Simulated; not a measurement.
Records of electronic-structure calculations.

```
Y2CS2 MXene monolayer in a perpendicular field
1.0
     3.74744    0.00000    0.00000
    -1.87372    3.24538    0.00000
     0.00000    0.00000   23.71873
S Y C
2 2 1
Direct
  0.33333 0.66667 0.37945
  0.66667 0.33333 0.62055
  0.66667 0.33333 0.43971
  0.33333 0.66667 0.56029
  0.00000 0.00000 0.50000
# method: plane-wave DFT, LDA, built-in PAW (set soft_1); PAW set soft_1 (and 8 further levels or steps)
# program: unnamed code
# settings of one run: cutoff 420 eV, 18×18×1 k-mesh, smearing width 0.05 eV, 1 layers, stack Y2CS2 MXene monolayer, PAW set soft 1
# cost: 17 runs, 4.9 min in all on 4 threads of Arm Neoverse V1, shared host (the runs of this entry)
# notes: The program’s warnings: xc potential rough in thin density. There is no gap over 0.03 eV, with or without the field. The main runs have no spin polarisation; a magnetic state could lie lower and would change these results. Spin-orbit coupling is left out. The MXene’s terminations sit over the metal atoms of its far layer; the site over carbon or nitrogen, which some compounds prefer, was not run.
# gap without field: none
# work function, upper face: 6.88 eV
# equivalent conductor thickness, atoms held: 7.58 Å
# equivalent conductor thickness, LDA: 7.57 Å
# equivalent conductor thickness, PBE: 7.55 Å
# equivalent conductor thickness, r2SCAN: 7.52 Å
# equivalent conductor thickness, HSE06: 7.52 Å
```

[Logs are printed without paths, hosts, clocks, repeated set-up lines and the standing remarks that a program may print on its own settings, such as how far it seeks lower states.]

[Hosts, paths, dates, database ids (printed as entryN), source tags and the programs' standing remarks are cut or masked in the printed files.]

[Maps of the electrostatic potential energy from the program leave out the sawtooth potential of an applied field or a dipole correction, so their vacuum need not be flat; planar profiles and work functions include it.]
